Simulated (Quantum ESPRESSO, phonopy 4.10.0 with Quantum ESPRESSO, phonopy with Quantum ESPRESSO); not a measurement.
# WS2: heat capacity C_V against temperature, fitted and tested on a withheld row

System: WS2, 1 W and 2 S in the cell. Cell as run: a = 3.137, b = 3.137, c = 18.140 Å, angles 90.0, 90.0, 120.0°, 3 atoms.

Method: DFT PBEsol+D3, plane waves, GBRV ultrasoft pseudopotentials (phonopy 4.10.0 with Quantum ESPRESSO 7.5). Settings shared by all rows: X PBEsol+D3, P GBRV ultrasoft, cutoff 40 Ry, smearing width 0.002 Ry, 3×3×1 k-mesh, own relaxed cell on, 3×3×1 supercell, displacement 0.02 Å, n displaced cells 3. Values taken over the cell's volume include its vacuum. These are harmonic frequencies at zero temperature: anharmonic shifts and linewidths and thermal expansion are left out. Spin-orbit coupling is left out, which can matter for the heavy elements here. The sheet is repeated along c with vacuum between and no cut of the Coulomb interaction; the bending branch near Γ is rough.

Harmonic thermodynamic functions per atom, summed by phonopy over a mesh off the zone centre; melting is ignored.

Computed values, one withheld:

```
temperature (K)  heat capacity C_V (J/mol-atom/K)
              0                              0.00
             50                              3.37
            100                              8.91
            200                             17.51
            300                             21.08
            400                             22.64
            500                             23.42
            600                             23.87
            700                             24.15
            800                             24.33
            900                             24.46
           1000                                 ?
```

Fit the rows given and predict the heat capacity C_V at temperature = 1000 K.

**Law.** At high temperature the harmonic heat capacity approaches 3R as C_V = 3R (1 − Θ²/20T² + b/T⁴), a parabola in 1/T², with Θ the second-moment Debye temperature. Only rows above 0.85 × 3R are used. In symbols, C_V = c0 + c1 w + c2 w², w = 10⁴/T², with heat capacity C_V in J/mol-atom/K.

**Fit.** Least squares on 6 rows gives c0 = 24.9513, c1 = -40.5144 and c2 = 56.4852.

```csv
temperature (K),w,computed,fit,computed − fit
400,0.0625,22.64,22.640,0.000
500,0.04,23.42,23.421,-0.001
600,0.027778,23.87,23.869,0.001
700,0.020408,24.15,24.148,0.002
800,0.015625,24.33,24.332,-0.002
900,0.012346,24.46,24.460,0.000
```

The intercept, 24.95, stands against 3R = 24.94 J/(mol K). From the linear term, Θ = √(−20 × 10⁴ c1 / c0) = 570 K.

**Prediction.** At temperature = 1000 K, w = 0.01, so the law predicts 24.552 J/mol-atom/K. The computed value is 24.55 J/mol-atom/K, within one unit of its last digit of the prediction. The row lies beyond the fitted rows, so this is an extrapolation. The miss is of the size of the rounding of the printed values.

Run time: 58 min on 4 threads of Arm Neoverse N1, shared host (Quantum ESPRESSO, forces on displaced supercells, PBEsol+D3, WS2, 3 atoms in the unit cell, k-mesh 3×3×1, supercell 3×3×1).

[Host names and launcher messages were left out of these logs when they were recorded.]

[Logs are printed without paths, hosts, clocks, repeated set-up lines and the standing remarks that a program may print on its own settings, such as how far it seeks lower states.]

[Hosts, paths, dates, database ids (printed as entryN), source tags and the programs' standing remarks are cut or masked in the printed files.]
